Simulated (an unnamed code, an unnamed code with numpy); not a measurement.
# GaAs (4H polytype, cell built by hand): Seebeck coefficient, 900 K against p-type doping, fitted and tested on a withheld row

System: GaAs (4H polytype, cell built by hand), 4 Ga and 4 As in the cell, space group P6_3mc. Cell as run: a = 3.999, b = 3.999, c = 13.126 Å, angles 90.0, 90.0, 120.0°, 8 atoms. From the study “Band extrema and thermoelectric coefficients of GaAs (4H polytype, cell built by hand)”.

Method: DFT r2SCAN, scalar-relativistic, plane waves, PAW; PAW set soft_1 (unnamed code). Settings shared by all rows: cutoff 500 eV. Semilocal functionals usually give gaps that are too small, and light masses that are too light along with them. Spin–orbit coupling is left out, which can shift and split bands of the heavier elements. The cell was built by hand with ideal stacking and relaxed free-standing, without a substrate.

Boltzmann transport in rigid bands with a constant relaxation time, without phonon drag. Mean of the diagonal.

Computed values, one withheld:

```csv
p-type doping (cm⁻³),"Seebeck coefficient, 900 K (μV/K)"
1.000e17,107.0
1.000e18,606.3
3.000e18,528.6
1.000e19,427.1
3.000e19,?
1.000e20,233.0
3.000e20,149.9
1.000e21,84.5
```

Choose a law, fit it, and give the withheld Seebeck coefficient, 900 K (p-type doping = 3.000e19 cm⁻³).

**Law.** For a non-degenerate semiconductor the Seebeck coefficient moves by (k/e) ln 10 = 198 μV/K for each decade of carriers, a straight line in log10 n. Only rows with |S| over 200 μV/K (a picked bound, near the onset of degeneracy) and past any maximum of |S| are used. In symbols, S = c0 + c1 log10 n, with Seebeck coefficient, 900 K in μV/K.

**Fit.** Least squares on 3 rows: the means are 19.159 for log10 n and 396.233 for the value; the sums about the means are Sxx = 1.19769 and Sxy = -232.461. So c1 = Sxy/Sxx = -194.092 and c0 = 396.233 − c1 × 19.159 = 4114.84.

```csv
p-type doping (cm⁻³),log10 n,computed,fit,computed − fit
3.000e18,18.477,528.6,528.60,0.00
1.000e19,19,427.1,427.09,0.01
1.000e20,20,233.0,233.00,0.00
```

The slope is -194 μV/K a decade, 98 % of the non-degenerate 198.

**Prediction.** At p-type doping = 3.000e19 cm⁻³, log10 n = 19.477, so the law predicts 334.51 μV/K. The computed value is 333.4 μV/K, 1.11 below the prediction (0.3 % of it). The row lies between fitted rows, so this is an interpolation.

Measured cost of this study's runs, whether or not they are used above (unnamed code, r2SCAN, GaAs, 8 atoms, cutoff 500 eV), all on 4 threads of Intel Xeon at 2.50GHz (Skylake/Cascade Lake), shared host:

| run | k-mesh | dense mesh | runs | wall time |
| --- | --- | --- | --- | --- |
| SCF | 6×6×2 | – | 1 | 22 s |
| cell relaxation | 9×9×2 | – | 2 | 1.7 to 3.1 min each |
| SCF, dense-mesh levels and bands, from a saved state | 9×9×2 | 12×12×4 | 1 | 88 s |
| SCF and states at listed k-points, from a saved state | 9×9×2 | – | 1 | 2.1 min |

Each time is that of one step. Some steps read the files of earlier runs, which need not all be listed here.

[Launcher and loader lines and one remark on files are left out of these logs.]

[Logs are printed without paths, hosts, clocks, repeated set-up lines and the standing remarks that a program may print on its own settings, such as how far it seeks lower states.]

[Hosts, paths, dates, database ids (printed as entryN), source tags and the programs' standing remarks are cut or masked in the printed files.]
